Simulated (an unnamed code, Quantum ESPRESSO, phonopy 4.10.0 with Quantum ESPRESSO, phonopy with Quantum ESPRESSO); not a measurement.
## NaSrBr3 (Pm-3m): zone-centre modes from displaced atoms

Is this structure of NaSrBr3 (Pm-3m) stable at the zone centre?

Main program and level: Quantum ESPRESSO 7.5; DFT LDA, scalar-relativistic, plane waves, JTH PAW pseudopotentials (first level).

The structure was built from a prototype and need not be the compound's stable phase.

### 1. Set-up

The structure is cubic, space group Pm-3m (No. 221). The conventional cell has a = 6.154 Å, b = 6.154 Å, c = 6.154 Å, α = 90.00°, β = 90.00°, γ = 90.00°. Nearest to Na lie 12 Br at 4.35 Å. Nearest to Sr lie 6 Br at 3.08 Å. Br has 2 Sr at 3.08 Å nearest. Farther neighbours and most contacts between anions are not listed.

### 2. A first look

A cheap run with smearing and empty bands tells whether the crystal has a gap, which sets the smearing width and the k meshes later on.

This step: DFT LDA, scalar-relativistic, plane waves, PAW (unnamed code).

input.yaml reads:

```yaml
crystal:
  lattice:
    - [6.1544, 0.0, 0.0]
    - [0.0, 6.1544, 0.0]
    - [0.0, 0.0, 6.1544]
  atoms:
    - { symbol: Na, position: [0.0, 0.0, 0.0] }
    - { symbol: Sr, position: [0.5, 0.5, 0.5] }
    - { symbol: Br, position: [0.5, 0.5, 0.0] }
    - { symbol: Br, position: [0.5, 0.0, 0.5] }
    - { symbol: Br, position: [0.0, 0.5, 0.5] }
kpoints:
  mp_grid: { grid: [4, 4, 4] }
hamiltonian:
  xc: lda
scf:
  occupations: { method: gaussian, width: 0.1 }
output:
  forces: true
  stress: true
  eigenvalues: true
```

Run with:

```bash
dft run input.yaml --threads 2 --pin off --max-ram 5120MiB --backend cpu --events-out ev --progress --plain --runs-dir out
```

Numbers of over 12 decimals in the logs are rounded to 6 here.

The log of the run:

```text
Engine: dft, aarch64-unknown-linux-gnu
Pseudopotentials: kind: paw
Pseudopotential: Na, paw, valence charge 9, recommended cutoff 420 eV (normal), Na.paw
Pseudopotential: Sr, paw, valence charge 10, recommended cutoff 420 eV (normal), Sr.paw
Pseudopotential: Br, paw, valence charge 7, recommended cutoff 420 eV (normal), Br.paw
Functional definition: SPW92
  exchange = slater_x
  correlation = pw_c
Crystal: 5 atoms, lattice volume = 233.108 Å³
Basis set: ecut = 420 eV, 4553 PW (Γ)
Bands: 25, of which v1, the nominal top of the filled ones, is band 20 counted from 1 (19 counted from 0)
Symmetry: 48 space group operations
Space group: Pm-3m (ITA 221), of the structure as read, at distance tolerance 6.2e-5 Å
k-points: 10 of 64
Non-local potential: Na, projectors of the file, l = 0: 3, l = 1: 2, l = 2: 1
Non-local potential: Sr, projectors of the file, l = 0: 3, l = 1: 2, l = 2: 2
[...]
Σ components = -13000.262052   (vs F -13000.262052, Δ=0.00e0)
--- Forces (eV/Å), atoms counted from 1 ---
  atom   1  Na     0.00000000     0.00000000     0.00000000
  atom   2  Sr     0.00000000    -0.00000000     0.00000000
  atom   3  Br     0.00000000     0.00000000     0.00000000
  atom   4  Br     0.00000000    -0.00000000    -0.00000000
  atom   5  Br     0.00000000     0.00000000     0.00000000
  max |Σ_I F_I| component: 9.12e-30 eV/Å
--- Stress (GPa, compression-positive) ---
       -2.708312       0.000000       0.000000
        0.000000      -2.708312       0.000000
        0.000000       0.000000      -2.708312
  P = ⅓ Tr σ = -2.7083 GPa (-27.083 kbar)
--- Band table (eV; the first three rows and the last of 10) ---
  k-point 0: bands = [... 16 lower, -0.7664, -0.6507, -0.6507, -0.6507, 2.3614, 4.7055, 4.7055, 4.7055]
  k-point 1: bands = [... 16 lower, -0.8677, -0.8059, -0.6818, -0.6818, 2.8193, 4.7521, 5.0686, 5.0872]
  k-point 2: bands = [... 16 lower, -1.0217, -0.8443, -0.6871, -0.6871, 3.5557, 4.2497, 4.8018, 5.5188]
  k-point 9: bands = [... 16 lower, -1.6069, -0.3824, -0.3824, -0.3824, 3.2815, 6.0818, 6.0818, 6.0818]
[key lines of the parts left out:]
SCF converged after 7 iterations
Free energy (F): -13000.262052 eV
Fermi energy:    0.993111 eV
```

Elapsed: 1.8 s, on 2 threads of Arm Neoverse V1, shared host; peak memory 0.41 GiB.

Worked out from the results:

- pressure: -2.708 GPa
- gap on the k-mesh: 2.744 eV
- volume per atom: 46.62 Å³

A gap of 2.7 eV opens on this mesh, so the crystal is taken as an insulator; the start stands at -2.7 GPa.

### 3. Relaxing the cell, Quantum ESPRESSO LDA

A level has its own equilibrium cell, which is sought here. Plane waves with JTH PAW potentials: the basis doesn't move with the atoms and converges with the cutoff.

This step: DFT LDA, scalar-relativistic, plane waves, JTH PAW pseudopotentials (Quantum ESPRESSO 7.5).

relax.py reads:

```python
import os
import numpy as np
from ase.io import read, write
from ase.calculators.espresso import Espresso, EspressoProfile
from ase.constraints import FixSymmetry
from ase.optimize import BFGS
from ase.filters import FrechetCellFilter

def calculator(label):
    return Espresso(profile=EspressoProfile(command='mpirun -n 2 pw.x -nk 2', pseudo_dir=os.path.abspath('pseudo')), directory=label,
                    pseudopotentials={'Na': 'Na.upf', 'Sr': 'Sr.upf', 'Br': 'Br.upf'}, kpts=(4, 4, 4),
                    input_data=dict(ecutwfc=50.0, ecutrho=250.0, occupations='smearing', smearing='gaussian', degauss=0.002, conv_thr=1e-10,
                                    mixing_beta=0.7, electron_maxstep=200, tprnfor=True, tstress=True))

atoms = read('POSCAR')
atoms.set_constraint(FixSymmetry(atoms, symprec=1e-3))
atoms.calc = calculator('relax')
opt = BFGS(FrechetCellFilter(atoms), trajectory='relax.traj')
if not opt.run(fmax=0.002, steps=80):
    raise RuntimeError('relaxation not converged')
print('cell', atoms.cell.cellpar().round(4), 'volume per atom', round(atoms.get_volume() / len(atoms), 4))
```

POSCAR reads:

```
Na Sr Br
 1.0000000000000000
     6.1543999999999999    0.0000000000000000    0.0000000000000000
     0.0000000000000000    6.1543999999999999    0.0000000000000000
     0.0000000000000000    0.0000000000000000    6.1543999999999999
 Na  Sr  Br 
   1   1   3
Direct
  0.0000000000000000  0.0000000000000000  0.0000000000000000
  0.5000000000000000  0.5000000000000000  0.5000000000000000
  0.5000000000000000  0.5000000000000000  0.0000000000000000
  0.5000000000000000  0.0000000000000000  0.5000000000000000
  0.0000000000000000  0.5000000000000000  0.5000000000000000
```

Run with:

```bash
python relax.py
```

The log of the run:

```text
[clock times left out]
Step          Energy          fmax
BFGS:    0   -12982.233455        0.831249
BFGS:    1   -12982.261370        0.809792
BFGS:    2   -12982.599364        0.372021
BFGS:    3   -12982.645150        0.134429
BFGS:    4   -12982.658850        0.013640
BFGS:    5   -12982.658225        0.000454
cell [ 5.7488  5.7488  5.7488 90.     90.     90.    ] volume per atom 37.9981
```

The steps of the relaxation:

| step | energy less that of the first step (eV) | volume (Å³) |
| --- | --- | --- |
| 1 | 0.0000 | 233.11 |
| 2 | -0.0279 | 231.45 |
| 3 | -0.3659 | 205.28 |
| 4 | -0.4117 | 185.38 |
| 5 | -0.4254 | 190.46 |
| 6 | -0.4248 | 189.99 |

| conventional cell, symmetrised | before | after | change |
| --- | --- | --- | --- |
| a (Å) | 6.154 | 5.749 | -6.6 % |
| b (Å) | 6.154 | 5.749 | -6.6 % |
| c (Å) | 6.154 | 5.749 | -6.6 % |
| volume (Å³/atom) | 46.62 | 38.00 | -18.5 % |

The relaxed structure:

```
Na Sr Br
1.0
     5.74880    0.00000    0.00000
     0.00000    5.74880    0.00000
     0.00000    0.00000    5.74880
Na Sr Br
1 1 3
Cartesian
  0.0000 0.0000 0.0000
  2.8744 2.8744 2.8744
  2.8744 2.8744 0.0000
  2.8744 0.0000 2.8744
  0.0000 2.8744 2.8744
```

Numbers from this step:

```
volume per atom : 38.00 Å³
```

The free energy falls by 85.0 meV an atom, and the optimiser's largest gradient, the cell's included, ends at 4.5e-4 eV/Å.

### 4. Displaced cells, Quantum ESPRESSO LDA (own cell)

At the zone centre all cells move alike, so single atoms of the unit cell are moved, by 0.01 Å along the few directions that symmetry leaves unlike.

forces.py reads:

```python
import os
import numpy as np
from ase.io import read, write
from ase.calculators.espresso import Espresso, EspressoProfile
from glob import glob

def calculator(label):
    return Espresso(profile=EspressoProfile(command='mpirun -n 2 pw.x -nk 2', pseudo_dir=os.path.abspath('pseudo')), directory=label,
                    pseudopotentials={'Na': 'Na.upf', 'Sr': 'Sr.upf', 'Br': 'Br.upf'}, kpts=(4, 4, 4),
                    input_data=dict(ecutwfc=50.0, ecutrho=250.0, occupations='smearing', smearing='gaussian', degauss=0.002, conv_thr=1e-10,
                                    mixing_beta=0.7, electron_maxstep=200, tprnfor=True, tstress=False))

forces = []
for name in sorted(glob('POSCAR-*')):
    atoms = read(name, format='vasp')
    atoms.calc = calculator(name.replace('POSCAR', 'disp'))
    forces.append(atoms.get_forces())
    print(name, 'energy', round(atoms.get_potential_energy(), 6), 'eV  largest force', round(float(abs(forces[-1]).max()), 5), 'eV/A', flush=True)
np.save('forces.npy', np.array(forces))
```

POSCAR reads:

```
Na Sr Br
 1.0000000000000000
     5.7488017999999972    0.0000000000000000    0.0000000000000000
     0.0000000000000000    5.7488017999999972    0.0000000000000000
     0.0000000000000000    0.0000000000000000    5.7488017999999972
 Na  Sr  Br 
   1   1   3
Direct
  0.0000000000000000  0.0000000000000000  0.0000000000000000
  0.5000000000000000  0.5000000000000000  0.5000000000000000
  0.5000000000000000  0.5000000000000000  0.0000000000000000
  0.5000000000000000  0.0000000000000000  0.5000000000000000
  0.0000000000000000  0.5000000000000000  0.5000000000000000
```

displace.py reads:

```python
import phonopy
from phonopy.interface.calculator import read_crystal_structure, write_supercells_with_displacements

cell, info = read_crystal_structure('POSCAR', interface_mode='vasp')
ph = phonopy.Phonopy(cell, supercell_matrix=[1, 1, 1], primitive_matrix='P')
ph.generate_displacements(distance=0.01)
write_supercells_with_displacements('vasp', ph.supercell, ph.supercells_with_displacements)
ph.save('phonopy_disp.yaml')
print(len(ph.supercells_with_displacements), 'displaced supercells of', len(ph.supercell), 'atoms')
```

Run with:

```bash
python displace.py
python forces.py
```

The log of the run:

```text
POSCAR-001 energy -12982.658252 eV  largest force 0.00539 eV/A
POSCAR-002 energy -12982.657935 eV  largest force 0.06092 eV/A
POSCAR-003 energy -12982.658051 eV  largest force 0.05068 eV/A
```

The largest force components lie between 0.0054 and 0.061 eV/Å.

### 5. Force constants by phonopy, Quantum ESPRESSO LDA (own cell)

Forces over shifts give the constants, symmetry fills in the rest, and the drift of the forces is removed so that the acoustic modes vanish at Γ.

phonons.py reads:

```python
import numpy as np
import phonopy

ph = phonopy.load('phonopy_disp.yaml', produce_fc=False, is_nac=False)
f = np.load('forces.npy')
ph.forces = f - f.mean(axis=1, keepdims=True)
ph.produce_force_constants()
ph.symmetrize_force_constants()
ph.run_qpoints([[0, 0, 0]])
print('THz', np.round(ph.qpoints.frequencies[0], 3))
ph.set_irreps([0, 0, 0], degeneracy_tolerance=0.05)
ph.show_irreps()
```

Run with:

```bash
python phonons.py
```

The log of the run:

```text
THz [-2.66  -2.66  -2.66  -1.055 -1.055 -1.055 -0.     0.     0.     1.42
  1.42   1.42   6.097  6.097  6.097]

-------------------------------
  Irreducible representations
-------------------------------
q-point: [0. 0. 0.]
Point group: m-3m
Point group at q-point: m-3m

Original rotation matrices:

     1         2         3         4         5         6
 --------  --------  --------  --------  --------  --------
  1  0  0  -1  0  0   0 -1  0   0  1  0  -1  0  0   1  0  0
  0  1  0   0 -1  0   1  0  0  -1  0  0   0 -1  0   0  1  0
  0  0  1   0  0 -1   0  0  1   0  0 -1   0  0  1   0  0 -1

     7         8         9        10        11        12
 --------  --------  --------  --------  --------  --------
  0  1  0   0 -1  0   1  0  0  -1  0  0   0 -1  0   0  1  0
 -1  0  0   1  0  0   0 -1  0   0  1  0  -1  0  0   1  0  0
  0  0  1   0  0 -1   0  0 -1   0  0  1   0  0 -1   0  0  1

    13        14        15        16        17        18
 --------  --------  --------  --------  --------  --------
 -1  0  0   1  0  0   0  1  0   0 -1  0   0  0  1   0  0 -1
  0  1  0   0 -1  0   1  0  0  -1  0  0   1  0  0  -1  0  0
  0  0 -1   0  0  1   0  0 -1   0  0  1   0  1  0   0 -1  0

    19        20        21        22        23        24
 --------  --------  --------  --------  --------  --------
  0  0  1   0  0 -1   0  0  1   0  0 -1   0  0  1   0  0 -1
  0 -1  0   0  1  0  -1  0  0   1  0  0   0  1  0   0 -1  0
  1  0  0  -1  0  0   0 -1  0   0  1  0  -1  0  0   1  0  0

    25        26        27        28        29        30
 --------  --------  --------  --------  --------  --------
  0  0 -1   0  0  1   0  0 -1   0  0  1   0  0 -1   0  0  1
  1  0  0  -1  0  0   0 -1  0   0  1  0  -1  0  0   1  0  0
  0 -1  0   0  1  0  -1  0  0   1  0  0   0  1  0   0 -1  0

    31        32        33        34        35        36
 --------  --------  --------  --------  --------  --------
  0  0 -1   0  0  1   0  1  0   0 -1  0   1  0  0  -1  0  0
[...]
37        38        39        40        41        42
 --------  --------  --------  --------  --------  --------
[...]
43        44        45        46        47        48
 --------  --------  --------  --------  --------  --------
[...]
Transformation matrix:

 1.000  0.000  0.000
 0.000  1.000  0.000
 0.000  0.000  1.000

Rotation matrices after transformation matrix:

     E         i        C4        S4       C4^2       sgh
 --------  --------  --------  --------  --------  --------
[...]
C4        S4       C4^2       sgh       C2        sgd
 --------  --------  --------  --------  --------  --------
[...]
C4^2       sgh       C2        sgd       C3        S6
 --------  --------  --------  --------  --------  --------
[...]
C2        sgd       C3        S6        C4        S4
 --------  --------  --------  --------  --------  --------
[...]
C3        S6        C2        sgd       C3        S6
 --------  --------  --------  --------  --------  --------
[...]
C4        S4        C3        S6        C4        S4
 --------  --------  --------  --------  --------  --------
[...]
0  1  0   0 -1  0   0  0  1   0  0 -1   0  0  1   0  0 -1
  1  0  0  -1  0  0   1  0  0  -1  0  0   0 -1  0   0  1  0

    C3        S6        C2        sgd       C3        S6
 --------  --------  --------  --------  --------  --------
  0 -1  0   0  1  0  -1  0  0   1  0  0   0 -1  0   0  1  0
  0  0  1   0  0 -1   0  0  1   0  0 -1   0  0 -1   0  0  1
 -1  0  0   1  0  0   0  1  0   0 -1  0   1  0  0  -1  0  0

    C2        sgd       C3        S6        C4        S4
 --------  --------  --------  --------  --------  --------
 -1  0  0   1  0  0   0  1  0   0 -1  0   1  0  0  -1  0  0
  0  0 -1   0  0  1   0  0 -1   0  0  1   0  0 -1   0  0  1
  0 -1  0   0  1  0  -1  0  0   1  0  0   0  1  0   0 -1  0

Character table:

  1 (  -2.660): T1u
    ( 3,   0.0) ( 3, 180.0) ( 1,   0.0) ( 1, 180.0) ( 1, 180.0) ( 1,   0.0)
    ( 1,   0.0) ( 1, 180.0) ( 1, 180.0) ( 1,   0.0) ( 1, 180.0) ( 1,   0.0)
    ( 1, 180.0) ( 1,   0.0) ( 1, 180.0) ( 1,   0.0) ( 0,   0.0) ( 0,   0.0)
    ( 1, 180.0) ( 1,   0.0) ( 0,   0.0) ( 0,   0.0) ( 1,   0.0) ( 1, 180.0)
    ( 0,   0.0) ( 0,   0.0) ( 1, 180.0) ( 1,   0.0) ( 0,   0.0) ( 0,   0.0)
    ( 1,   0.0) ( 1, 180.0) ( 0,   0.0) ( 0,   0.0) ( 1,   0.0) ( 1, 180.0)
    ( 0,   0.0) ( 0,   0.0) ( 1, 180.0) ( 1,   0.0) ( 0,   0.0) ( 0,   0.0)
    ( 1, 180.0) ( 1,   0.0) ( 0,   0.0) ( 0,   0.0) ( 1,   0.0) ( 1, 180.0)

  4 (  -1.055): T2u
    ( 3,   0.0) ( 3, 180.0) ( 1, 180.0) ( 1,   0.0) ( 1, 180.0) ( 1,   0.0)
    ( 1, 180.0) ( 1,   0.0) ( 1, 180.0) ( 1,   0.0) ( 1,   0.0) ( 1, 180.0)
    ( 1, 180.0) ( 1,   0.0) ( 1,   0.0) ( 1, 180.0) ( 0,   0.0) ( 0,   0.0)
    ( 1,   0.0) ( 1, 180.0) ( 0,   0.0) ( 0,   0.0) ( 1, 180.0) ( 1,   0.0)
    ( 0,   0.0) ( 0,   0.0) ( 1,   0.0) ( 1, 180.0) ( 0,   0.0) ( 0,   0.0)
    ( 1, 180.0) ( 1,   0.0) ( 0,   0.0) ( 0,   0.0) ( 1, 180.0) ( 1,   0.0)
    ( 0,   0.0) ( 0,   0.0) ( 1,   0.0) ( 1, 180.0) ( 0,   0.0) ( 0,   0.0)
    ( 1,   0.0) ( 1, 180.0) ( 0,   0.0) ( 0,   0.0) ( 1, 180.0) ( 1,   0.0)

  7 (  -0.000): T1u
[...]
10 (   1.420): T1u
[...]
13 (   6.097): T1u
    ( 3,   0.0) ( 3, 180.0) ( 1,   0.0) ( 1, 180.0) ( 1, 180.0) ( 1,   0.0)
    ( 1,   0.0) ( 1, 180.0) ( 1, 180.0) ( 1,   0.0) ( 1, 180.0) ( 1,   0.0)
    ( 1, 180.0) ( 1,   0.0) ( 1, 180.0) ( 1,   0.0) ( 0,   0.0) ( 0,   0.0)
    ( 1, 180.0) ( 1,   0.0) ( 0,   0.0) ( 0,   0.0) ( 1,   0.0) ( 1, 180.0)
    ( 0,   0.0) ( 0,   0.0) ( 1, 180.0) ( 1,   0.0) ( 0,   0.0) ( 0,   0.0)
    ( 1,   0.0) ( 1, 180.0) ( 0,   0.0) ( 0,   0.0) ( 1,   0.0) ( 1, 180.0)
    ( 0,   0.0) ( 0,   0.0) ( 1, 180.0) ( 1,   0.0) ( 0,   0.0) ( 0,   0.0)
    ( 1, 180.0) ( 1,   0.0) ( 0,   0.0) ( 0,   0.0) ( 1,   0.0) ( 1, 180.0)
```

Worked out from the results:

```yaml
highest_optical_zone_centre_mode_no_lo_to_term: 203.4 cm⁻¹
lowest_optical_zone_centre_mode: -88.72 cm⁻¹
```

No LO-TO term; unit eigenvectors of the mass-weighted matrix. Modes at Γ, with each element's share of the kinetic energy (negative means imaginary):

| mode | frequency (cm⁻¹) | symmetry | Na % | Sr % | Br % |
| --- | --- | --- | --- | --- | --- |
| 1 | -88.7 | T1u | 84 | 0 | 16 |
| 2 | -88.7 | T1u | 84 | 0 | 16 |
| 3 | -88.7 | T1u | 84 | 0 | 16 |
| 4 | -35.2 | T2u | 0 | 0 | 100 |
| 5 | -35.2 | T2u | 0 | 0 | 100 |
| 6 | -35.2 | T2u | 0 | 0 | 100 |
| 7 | 0.0 | T1u | 7 | 25 | 68 |
| 8 | 0.0 | T1u | 7 | 25 | 68 |
| 9 | 0.0 | T1u | 7 | 25 | 68 |
| 10 | 47.4 | T1u | 10 | 33 | 57 |
| 11 | 47.4 | T1u | 10 | 33 | 57 |
| 12 | 47.4 | T1u | 10 | 33 | 57 |
| 13 | 203.4 | T1u | 0 | 42 | 58 |
| 14 | 203.4 | T1u | 0 | 42 | 58 |
| 15 | 203.4 | T1u | 0 | 42 | 58 |

Displacements in mode 1 (-88.7 cm⁻¹), the largest set to 1:
```
Na1  0.00 -0.30  1.00
Sr2  0.00 -0.01  0.03
Br3  0.00  0.05  0.01
Br4  0.00  0.00 -0.16
Br5  0.00  0.05 -0.16
```

Displacements in mode 12 (47.4 cm⁻¹), the largest set to 1:
```
Na1  0.00 -1.00 -0.34
Sr2  0.00  0.95  0.32
Br3  0.00 -0.76  0.26
Br4  0.00  0.76 -0.26
Br5  0.00 -0.76 -0.26
```

The lowest optical mode at Γ is imaginary, 89i cm⁻¹.

### 6. Summary of results

```json
{
 "space group after relaxation": "Pm-3m",
 "highest optical zone-centre mode (no LO-TO term) (first level)": "203.4 cm⁻¹"
}
```

In words: With Quantum ESPRESSO LDA the optical modes of NaSrBr3 at the zone centre run from 89i to 203 cm⁻¹, so the structure is a saddle point at this level. Without the LO-TO term the highest polar mode is the transverse one. Run on this crystal but set aside and not shown: CP2K LDA DZVP-MOLOPT-SR-GTH (Gaussian sets with semicore s-block shells gave wrong forces in tests; it missed the first level by 70 % in the root mean square); GPAW LDA dzp (a grid too coarse for forces; it missed the first level by 21 % in the root mean square). No LO-TO term was added to the displaced-cell results, so polar modes near Γ lack their splitting. These are harmonic frequencies at zero temperature: anharmonic shifts and linewidths and thermal expansion are left out. The structure is a hypothetical one, built on a prototype.

[Host names and launcher messages were left out of these logs when they were recorded.]

[Logs are printed without paths, hosts, clocks, repeated set-up lines and the standing remarks that a program may print on its own settings, such as how far it seeks lower states.]

[Hosts, paths, dates, database ids (printed as entryN), source tags and the programs' standing remarks are cut or masked in the printed files.]
